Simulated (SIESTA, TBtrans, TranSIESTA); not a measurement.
# C2 in line between two Rh chains (relaxed at zero bias, lead layers held): electron transport, part 2 of 3

Wanted: T(E) and the current-voltage curve of C2 in line between two Rh chains (relaxed at zero bias, lead layers held). The current runs along the third cell vector; the first and last atoms are layers of the leads.

SIESTA 5.4.2, TranSIESTA 5.4.2 and TBtrans 5.4.2; PBE, numerical atomic orbitals (DZP), PseudoDojo norm-conserving files converted to PSML; Green functions with half-infinite leads (the session's first sound run).

So far, transmission at the Fermi level: step 5 (T(E) at 0 V, case first run) 2.30; step 7 (bias 0.25 V) 2.30. Also open channels of the lead: step 5 5.99.

### 8. The open system under bias, bias 0.5 V

This step: PBE, numerical atomic orbitals (DZP), PseudoDojo norm-conserving files converted to PSML; open system by non-equilibrium Green functions (TranSIESTA 5.4.2).

The bias moves on to 0.5 V from the last converged density.

Input file DEV.fdf:

```
SystemLabel DEV
NumberOfAtoms 14
NumberOfSpecies 2
%block ChemicalSpeciesLabel
  1 45 Rh
  2 6 C
%endblock ChemicalSpeciesLabel
LatticeConstant 1.0 Ang
%block LatticeVectors
  9.000000 0.000000 0.000000
  0.000000 9.000000 0.000000
  0.000000 0.000000 30.071400
%endblock LatticeVectors
AtomicCoordinatesFormat Ang
%block AtomicCoordinatesAndAtomicSpecies
  4.500000 4.500000 1.150000 1
  4.500000 4.500000 3.450000 1
  4.500000 4.500000 5.750000 1
  4.500000 4.500000 8.050000 1
  4.500000 4.500000 10.298060 1
  4.500000 4.500000 12.543693 1
  4.500000 4.500000 14.380955 2
  4.500000 4.500000 15.690444 2
  4.500000 4.500000 17.527709 1
  4.500000 4.500000 19.773348 1
  4.500000 4.500000 22.021400 1
  4.500000 4.500000 24.321400 1
  4.500000 4.500000 26.621400 1
  4.500000 4.500000 28.921400 1
%endblock AtomicCoordinatesAndAtomicSpecies
XC.Functional GGA
XC.Authors PBE
PAO.BasisSize DZP
PAO.EnergyShift 0.01 Ry
PAO.SplitNorm 0.15
Mesh.Cutoff 300 Ry
ElectronicTemperature 300 K
Spin non-polarized
MaxSCFIterations 120
SCF.MustConverge true
SCF.DM.Tolerance 0.002
SCF.H.Tolerance 0.03 eV
TS.SCF.DM.Tolerance 0.0001
TS.SCF.H.Tolerance 3.675e-04 Ry
SCF.Mixer.Method Pulay
SCF.Mixer.Weight 0.1
SCF.Mixer.History 4
WriteMullikenPop 1
%block kgrid.MonkhorstPack
  1 0 0 0.0
  0 1 0 0.0
  0 0 5 0.0
%endblock kgrid.MonkhorstPack
%block TS.Elecs
  Left
  Right
%endblock TS.Elecs
%block TS.Elec.Left
  HS ELEC.TSHS
  chemical-potential Left
  semi-inf-direction -A3
  electrode-position 1
  bulk true
  Eta 0.0001 eV
  Out-of-core true
  tbt.Out-of-core false
%endblock TS.Elec.Left
%block TS.Elec.Right
  HS ELEC.TSHS
  chemical-potential Right
  semi-inf-direction +A3
  electrode-position end -1
  bulk true
  Eta 0.0001 eV
  Out-of-core true
  tbt.Out-of-core false
%endblock TS.Elec.Right
%block TS.ChemPots
  Left
  Right
%endblock TS.ChemPots
%block TS.ChemPot.Left
  mu V/2
  contour.eq
    begin
      C-Left
      T-Left
    end
%endblock TS.ChemPot.Left
%block TS.Contour.C-Left
  part circle
  from -100.0 eV + V/2 to -10 kT + V/2
  points 40
  method g-legendre
%endblock TS.Contour.C-Left
%block TS.Contour.T-Left
  part tail
  from prev to inf
  points 10
  method g-fermi
%endblock TS.Contour.T-Left
%block TS.ChemPot.Right
  mu -V/2
  contour.eq
    begin
      C-Right
      T-Right
    end
%endblock TS.ChemPot.Right
%block TS.Contour.C-Right
  part circle
  from -100.0 eV - V/2 to -10 kT - V/2
  points 40
  method g-legendre
%endblock TS.Contour.C-Right
%block TS.Contour.T-Right
  part tail
  from prev to inf
  points 10
  method g-fermi
%endblock TS.Contour.T-Right
TS.Elecs.Neglect.Principal true
TS.Contours.Eq.Pole 2.5 eV
%block TS.Contours.nEq
  neq
%endblock TS.Contours.nEq
%block TS.Contour.nEq.neq
  part line
  from -|V|/2 - 5 kT to |V|/2 + 5 kT
  delta 0.02 eV
  method mid-rule
%endblock TS.Contour.nEq.neq
SaveElectrostaticPotential true
DM.UseSaveDM true
SolutionMethod transiesta
TS.Voltage 0.5 eV
TS.SCF.dQ.Converge false
TS.Contours.nEq.Eta 0.005 eV
```

Command:

```bash
> OMP_NUM_THREADS=1 mpirun -n 4 siesta DEV.fdf > main.scf0.5.out
```

It took 43 s on 4 MPI ranks of Intel Xeon Platinum 8559C (Emerald Rapids), shared host; peak memory 1.1 GiB.

The potential energy less that at 0 V, bias 0.5 V oscillates, so the rows of the table below give means over windows of 1 Å about each position, cut where the curve ends. Its maxima inside the range that stand out by 2 % of the span (Å: eV): 8.0: 0.254, 10.2: 0.274, 12.5: 0.315, 19.1: -0.145, 20.4: -0.183, 24.8: -0.235. Its minima: 5.2: 0.234, 9.7: 0.183, 11.0: 0.151, 17.6: -0.321, 19.8: -0.284, 22.1: -0.255.

Electrostatic, mean over the points within 1.5 Å of the atoms' projections. Potential energy less that at 0 V, bias 0.5 V against z; means over each step:

z (Å), potential energy less that at 0 V, bias 0.5 V (eV) and a bar from the least value:
```
        0      0.249 ##############################
        1      0.246 ##############################
        2      0.242 #############################
        3      0.239 #############################
        4      0.236 #############################
        5      0.234 #############################
        6      0.236 #############################
        7      0.244 ##############################
        8      0.251 ##############################
        9      0.218 ############################
       10      0.225 ############################
       11      0.170 #########################
       12      0.223 ############################
       13      0.205 ###########################
       14      0.071 ###################
       15     -0.004 ###############
       16     -0.071 ###########
       17     -0.190 ####
       18     -0.242 #
       19     -0.164 #####
       20     -0.231 #
       21     -0.224 ##
       22     -0.253 
       23     -0.245 
       24     -0.237 #
       25     -0.235 #
       26     -0.237 #
       27     -0.240 #
       28     -0.244 #
       29     -0.247
```

The open region is not held to a fixed charge; it ends 0.0060 electron over neutrality, which is small.

### 9. Transmission and current under bias, bias 0.5 V

This step: PBE, numerical atomic orbitals (DZP), PseudoDojo norm-conserving files converted to PSML; open system by non-equilibrium Green functions (TBtrans 5.4.2).

Input file TBT.fdf:

```
TS.Voltage 0.5 eV
%block TBT.k
  1 0 0 0.0
  0 1 0 0.0
  0 0 1 0.0
%endblock TBT.k
%block TBT.Contour.line
  from -2.0125 eV to 2.0125 eV
  delta 0.025 eV
  method mid-rule
%endblock TBT.Contour.line
TBT.T.Bulk true
TBT.DOS.Gf true
TBT.T.Eig 3
TBT.Elecs.Eta 0.0001 eV
TBT.DOS.A true
TBT.Current.Orb true
%include DEV.fdf
```

Command:

```bash
> OMP_NUM_THREADS=1 mpirun -n 4 tbtrans TBT.fdf > main.tbt0.5.out
```

The job ended after 3 s (4 MPI ranks; peak memory 0.2 GiB).

One spin; bias 0.5 V. Table of transmission by energy, zero at the mean Fermi level:

```csv
energy (eV),transmission
-2.000,2.19
-1.800,2.19
-1.600,2.19
-1.400,2.19
-1.200,2.21
-1.000,2.24
-0.800,2.26
-0.600,2.29
-0.400,2.31
-0.200,2.31
0.000,2.29
0.200,2.27
0.400,2.27
0.600,2.32
0.675,2.70
0.800,2.21
1.000,0.233
1.200,0.173
1.400,0.0860
1.600,0.0614
1.800,0.0499
2.000,0.0435
```

The current is 88.8 μA for both spins, so I/V is 2.29 G0. TBtrans prints one spin, half of that.

### 10. Self-consistent junction under bias, bias 0.75 V

This step: PBE, numerical atomic orbitals (DZP), PseudoDojo norm-conserving files converted to PSML; open system by non-equilibrium Green functions (TranSIESTA 5.4.2).

The bias moves on to 0.75 V from the last converged density.

Changes to DEV.fdf since step 8:

```diff
@@ -135,3 +135,3 @@
 SolutionMethod transiesta
-TS.Voltage 0.5 eV
+TS.Voltage 0.75 eV
 TS.SCF.dQ.Converge false
```

Command:

```bash
> OMP_NUM_THREADS=1 mpirun -n 4 siesta DEV.fdf > main.scf0.75.out
```

Elapsed: 49 s, on 4 MPI ranks; peak memory 1.1 GiB.

The potential energy less that at 0 V, bias 0.75 V oscillates, so the rows of the table below give means over windows of 1 Å about each position, cut where the curve ends. Its maxima inside the range that stand out by 2 % of the span (Å: eV): 7.9: 0.380, 10.2: 0.412, 12.5: 0.475, 19.1: -0.211, 20.4: -0.272, 24.8: -0.354. Its minima: 5.2: 0.352, 9.7: 0.272, 11.0: 0.231, 17.6: -0.484, 19.8: -0.431, 22.1: -0.384.

Electrostatic, mean over the points within 1.5 Å of the atoms' projections. Potential energy less that at 0 V, bias 0.75 V against z; means over each step:

```csv
z (Å),"potential energy less that at 0 V, bias 0.75 V (eV)"
0,0.374
1,0.369
2,0.364
3,0.359
4,0.354
5,0.352
6,0.354
7,0.366
8,0.376
9,0.322
10,0.338
11,0.258
12,0.332
13,0.309
14,0.111
15,-0.00709
16,-0.110
17,-0.283
18,-0.363
19,-0.242
20,-0.347
21,-0.339
22,-0.382
23,-0.369
24,-0.357
25,-0.354
26,-0.356
27,-0.361
28,-0.366
29,-0.371
```

The open region is not held to a fixed charge; it ends 0.0060 electron over neutrality, which is small. The potential overshoots the leads' levels inside the junction.

### 11. Transmission and current under bias, bias 0.75 V

This step: PBE, numerical atomic orbitals (DZP), PseudoDojo norm-conserving files converted to PSML; open system by non-equilibrium Green functions (TBtrans 5.4.2).

Changes to TBT.fdf since step 9:

```diff
@@ -1,2 +1,2 @@
-TS.Voltage 0.5 eV
+TS.Voltage 0.75 eV
 %block TBT.k
```

Command:

```bash
> OMP_NUM_THREADS=1 mpirun -n 4 tbtrans TBT.fdf > main.tbt0.75.out
```

Elapsed: 2.9 s, on 4 MPI ranks; peak memory 0.2 GiB.

One spin; bias 0.75 V. The transmission by energy, zero at the mean Fermi level:

energy (eV), transmission and a bar:
```
   -2.000       2.19 ########################
   -1.900       2.19 ########################
   -1.800       2.19 ########################
   -1.700       2.19 ########################
   -1.600       2.19 ########################
   -1.500       2.19 ########################
   -1.400       2.19 ########################
   -1.300       2.19 ########################
   -1.200       2.20 ########################
   -1.100       2.22 ########################
   -1.000       2.23 ########################
   -0.900       2.25 ########################
   -0.800       2.26 #########################
   -0.700       2.27 #########################
   -0.600       2.27 #########################
   -0.500       2.28 #########################
   -0.400       2.28 #########################
   -0.300       2.28 #########################
   -0.200       2.28 #########################
   -0.100       2.28 #########################
    0.000       2.28 #########################
    0.100       2.28 #########################
    0.200       2.28 #########################
    0.300       2.28 #########################
    0.400       2.29 #########################
    0.500       2.29 #########################
    0.550       2.76 ##############################
    0.600       2.59 ############################
    0.700       2.13 #######################
    0.800       0.27 ###
    0.900       0.22 ##
    1.000       0.20 ##
    1.100       0.18 ##
    1.200       0.19 ##
    1.300       0.15 #
    1.400       0.10 #
    1.500       0.08 
    1.600       0.06 
    1.700       0.06 
    1.800       0.05 
    1.900       0.05 
    2.000       0.04
```

The current is 133 μA for both spins, so I/V is 2.28 G0. TBtrans prints one spin, half of that. It rests on the potential of the step before, which overshoots the leads' levels, so it shares that doubt.

### 12. Transmission and current under bias, bias 1 V

The self-consistent run for this step, of the same form as before, is left out; it ended after 27 cycles with 0.0037 electron out of balance. Its potential overshoots the leads' levels.

Changes to TBT.fdf since step 11:

```diff
@@ -1,2 +1,2 @@
-TS.Voltage 0.75 eV
+TS.Voltage 1.0 eV
 %block TBT.k
```

Command:

```bash
> OMP_NUM_THREADS=1 mpirun -n 4 tbtrans TBT.fdf > main.tbt1.out
```

Wall time 3.1 s (4 MPI ranks); peak memory 0.2 GiB.

One spin; bias 1 V. The transmission by energy, zero at the mean Fermi level:

energy (eV), transmission and a bar:
```
   -2.000       2.20 ########################
   -1.900       2.20 ########################
   -1.800       2.20 ########################
   -1.700       2.19 ########################
   -1.600       2.19 ########################
   -1.500       2.18 ########################
   -1.400       2.18 ########################
   -1.300       2.19 ########################
   -1.200       2.20 ########################
   -1.100       2.21 ########################
   -1.000       2.22 ########################
   -0.900       2.24 ########################
   -0.800       2.25 ########################
   -0.700       2.25 ########################
   -0.600       2.26 ########################
   -0.500       2.24 ########################
   -0.400       2.24 ########################
   -0.300       2.25 ########################
   -0.200       2.24 ########################
   -0.100       2.24 ########################
    0.000       2.24 ########################
    0.100       2.24 ########################
    0.200       2.25 ########################
    0.300       2.24 ########################
    0.400       2.02 ######################
    0.475       2.77 ##############################
    0.500       2.69 #############################
    0.600       1.85 ####################
    0.700       0.32 ###
    0.800       0.25 ##
    0.900       0.21 ##
    1.000       0.18 ##
    1.100       0.17 #
    1.200       0.16 #
    1.300       0.16 #
    1.400       0.16 #
    1.500       0.09 
    1.600       0.07 
    1.700       0.06 
    1.800       0.05 
    1.900       0.05 
    2.000       0.05
```

The current is 176 μA for both spins, so I/V is 2.27 G0. TBtrans prints one spin, half of that. It rests on the potential of the step before, which overshoots the leads' levels, so it shares that doubt.

### 13. Transmission and current under bias, bias 1.25 V

The self-consistent run for this step, of the same form as before, is left out; it ended after 32 cycles with 0.0054 electron out of balance. Its potential overshoots the leads' levels.

Changes to TBT.fdf since step 12:

```diff
@@ -1,2 +1,2 @@
-TS.Voltage 1.0 eV
+TS.Voltage 1.25 eV
 %block TBT.k
```

Command:

```bash
> OMP_NUM_THREADS=1 mpirun -n 4 tbtrans TBT.fdf > main.tbt1.25.out
```

Wall time 2.8 s (4 MPI ranks); peak memory 0.21 GiB.

One spin; bias 1.25 V. Table of transmission by energy, zero at the mean Fermi level:

```csv
energy (eV),transmission
-2.000,2.20
-1.900,2.21
-1.800,2.21
-1.700,2.20
-1.600,2.19
-1.500,2.18
-1.400,2.18
-1.300,2.18
-1.200,2.19
-1.100,2.20
-1.000,2.21
-0.900,2.22
-0.800,2.23
-0.700,2.23
-0.600,2.23
-0.500,2.22
-0.400,2.19
-0.300,2.19
-0.200,2.18
-0.100,2.17
0.000,2.16
0.100,2.14
0.200,2.10
0.300,1.90
0.400,2.48
0.425,2.53
0.500,0.648
0.600,0.428
0.700,0.322
0.800,0.260
0.900,0.221
1.000,0.193
1.100,0.173
1.200,0.159
1.300,0.151
1.400,0.149
1.500,0.159
1.600,0.0907
1.700,0.0721
1.800,0.0620
1.900,0.0554
2.000,0.0508
```

The current is 192 μA for both spins, so I/V is 1.99 G0. TBtrans prints one spin, half of that. It rests on the potential of the step before, which overshoots the leads' levels, so it shares that doubt. By hand: Landauer's sum over the window from -0.625 to 0.625 eV: T at five even points is 2.23, 2.19, 2.16, 1.92, 0.395, Simpson's rule gives a mean of 1.95, and I ≈ 77.48 µS × 1.95 × 1.25 V = 189 μA, with sharp Fermi edges.

### 14. Self-consistent junction under bias, bias 1.5 V

This step: PBE, numerical atomic orbitals (DZP), PseudoDojo norm-conserving files converted to PSML; open system by non-equilibrium Green functions (TranSIESTA 5.4.2).

The bias moves on to 1.5 V from the last converged density.

Changes to DEV.fdf since step 10:

```diff
@@ -135,3 +135,3 @@
 SolutionMethod transiesta
-TS.Voltage 0.75 eV
+TS.Voltage 1.5 eV
 TS.SCF.dQ.Converge false
```

Command:

```bash
> OMP_NUM_THREADS=1 mpirun -n 4 siesta DEV.fdf > main.scf1.5.out
```

It took 43 s on 4 MPI ranks; peak memory 1.1 GiB.

The potential energy less that at 0 V, bias 1.5 V oscillates, so the rows of the table below give means over windows of 1 Å about each position, cut where the curve ends. Its maxima inside the range that stand out by 2 % of the span (Å: eV): 8.0: 0.755, 10.3: 0.819, 12.5: 0.902, 19.2: -0.206, 20.4: -0.334. Its minima: 9.6: 0.562, 11.0: 0.530, 17.6: -1.14, 19.7: -0.978, 21.6: -0.836.

Electrostatic, mean over the points within 1.5 Å of the atoms' projections. Potential energy less that at 0 V, bias 1.5 V against z; means over each step:

z (Å), potential energy less that at 0 V, bias 1.5 V (eV) and a bar from the least value:
```
        0       0.75 ##############################
        1       0.74 ##############################
        2       0.73 ##############################
        3       0.72 ##############################
        4       0.72 #############################
        5       0.71 #############################
        6       0.72 #############################
        7       0.73 ##############################
        8       0.75 ##############################
        9       0.65 ############################
       10       0.68 #############################
       11       0.57 ###########################
       12       0.70 #############################
       13       0.63 ############################
       14       0.41 ########################
       15       0.30 #####################
       16      -0.05 ###############
       17      -0.45 #######
       18      -0.74 ##
       19      -0.34 #########
       20      -0.64 ####
       21      -0.66 ###
       22      -0.83 
       23      -0.77 #
       24      -0.73 ##
       25      -0.72 ##
       26      -0.72 ##
       27      -0.73 ##
       28      -0.74 ##
       29      -0.74 ##
```

The open region is not held to a fixed charge; it ends 0.0090 electron over neutrality, which is small. The potential overshoots the leads' levels inside the junction.

### 15. Transmission and current under bias, bias 1.5 V

This step: PBE, numerical atomic orbitals (DZP), PseudoDojo norm-conserving files converted to PSML; open system by non-equilibrium Green functions (TBtrans 5.4.2).

Changes to TBT.fdf since step 13:

```diff
@@ -1,2 +1,2 @@
-TS.Voltage 1.25 eV
+TS.Voltage 1.5 eV
 %block TBT.k
```

Command:

```bash
> OMP_NUM_THREADS=1 mpirun -n 4 tbtrans TBT.fdf > main.tbt1.5.out
```

Wall time 2.6 s (4 MPI ranks); peak memory 0.21 GiB.

One spin; bias 1.5 V. Transmission against energy, zero at the mean Fermi level:

```csv
energy (eV),transmission
-2.000,2.16
-1.900,2.20
-1.800,2.22
-1.700,2.22
-1.600,2.21
-1.500,2.2
-1.400,2.19
-1.300,2.19
-1.200,2.19
-1.100,2.19
-1.000,2.20
-0.900,2.20
-0.800,2.20
-0.700,2.20
-0.600,2.20
-0.500,2.19
-0.400,2.19
-0.300,2.15
-0.200,2.14
-0.100,2.12
0.000,2.08
0.100,2.00
0.200,1.78
0.300,1.83
0.400,0.789
0.500,0.542
0.600,0.395
0.700,0.316
0.800,0.266
0.900,0.231
1.000,0.204
1.100,0.184
1.200,0.168
1.300,0.157
1.400,0.149
1.500,0.147
1.600,0.152
1.700,0.0980
1.800,0.0761
1.900,0.0651
2.000,0.0581
```

The current is 193 μA for both spins, so I/V is 1.66 G0. TBtrans prints one spin, half of that. It rests on the potential of the step before, which overshoots the leads' levels, so it shares that doubt.

### 16. The series together

The series side by side:

```csv
bias (V),"current (A, both spins)"
0.25,4.45e-5
0.5,8.88e-5
0.75,1.33e-4
1,1.76e-4
1.25,1.92e-4
1.5,1.93e-4
```

The runs together. Table of transmission by energy, zero at the mean Fermi level:

```csv
energy (eV),0.25,0.5,0.75,1,1.25,1.5
-2.000,2.19,2.19,2.19,2.20,2.20,2.16
-1.800,2.19,2.19,2.19,2.20,2.21,2.22
-1.600,2.19,2.19,2.19,2.19,2.19,2.21
-1.400,2.20,2.19,2.19,2.18,2.18,2.19
-1.200,2.21,2.21,2.20,2.20,2.19,2.19
-1.000,2.24,2.24,2.23,2.22,2.21,2.20
-0.800,2.27,2.26,2.26,2.25,2.23,2.20
-0.600,2.31,2.29,2.27,2.26,2.23,2.20
-0.400,2.33,2.31,2.28,2.24,2.19,2.19
-0.200,2.32,2.31,2.28,2.24,2.18,2.14
0.000,2.30,2.29,2.28,2.24,2.16,2.08
0.200,2.27,2.27,2.28,2.25,2.10,1.78
0.400,2.25,2.27,2.29,2.02,2.48,0.789
0.475,2.26,2.28,2.30,2.77,1.94,0.598
0.550,2.26,2.30,2.76,2.45,0.517,0.456
0.600,2.27,2.32,2.59,1.85,0.428,0.395
0.675,2.30,2.70,2.29,0.339,0.343,0.332
0.775,2.69,2.30,0.292,0.263,0.273,0.277
0.800,2.59,2.21,0.274,0.250,0.260,0.266
1.000,0.370,0.233,0.197,0.184,0.193,0.204
1.200,0.137,0.173,0.191,0.159,0.159,0.168
1.400,0.0811,0.0860,0.0974,0.164,0.149,0.149
1.600,0.0597,0.0614,0.0648,0.0715,0.0907,0.152
1.800,0.0490,0.0499,0.0515,0.0545,0.0620,0.0761
2.000,0.0430,0.0435,0.0445,0.0462,0.0508,0.0581
```

### 17. The I-V curve, case first run

This step: PBE, numerical atomic orbitals (DZP), PseudoDojo norm-conserving files converted to PSML; open system by non-equilibrium Green functions (SIESTA post-processed).

The currents of all voltages are gathered, beside the estimate that a fixed zero-bias T(E) would give.

Current through one cell, both spins against bias:

```csv
bias (V),self-consistent (μA),from the zero-bias transmission (μA)
0.000,0,0
0.250,44.5,44.6
0.500,88.8,89.1
0.750,133,134
1.000,176,178
1.250,192,222
1.500,193,267
```

(Part 2 of 3 ends here.)

[Logs are printed without paths, hosts, clocks, repeated set-up lines and the standing remarks that a program may print on its own settings, such as how far it seeks lower states.]

[Hosts, paths, dates, database ids (printed as entryN), source tags and the programs' standing remarks are cut or masked in the printed files.]
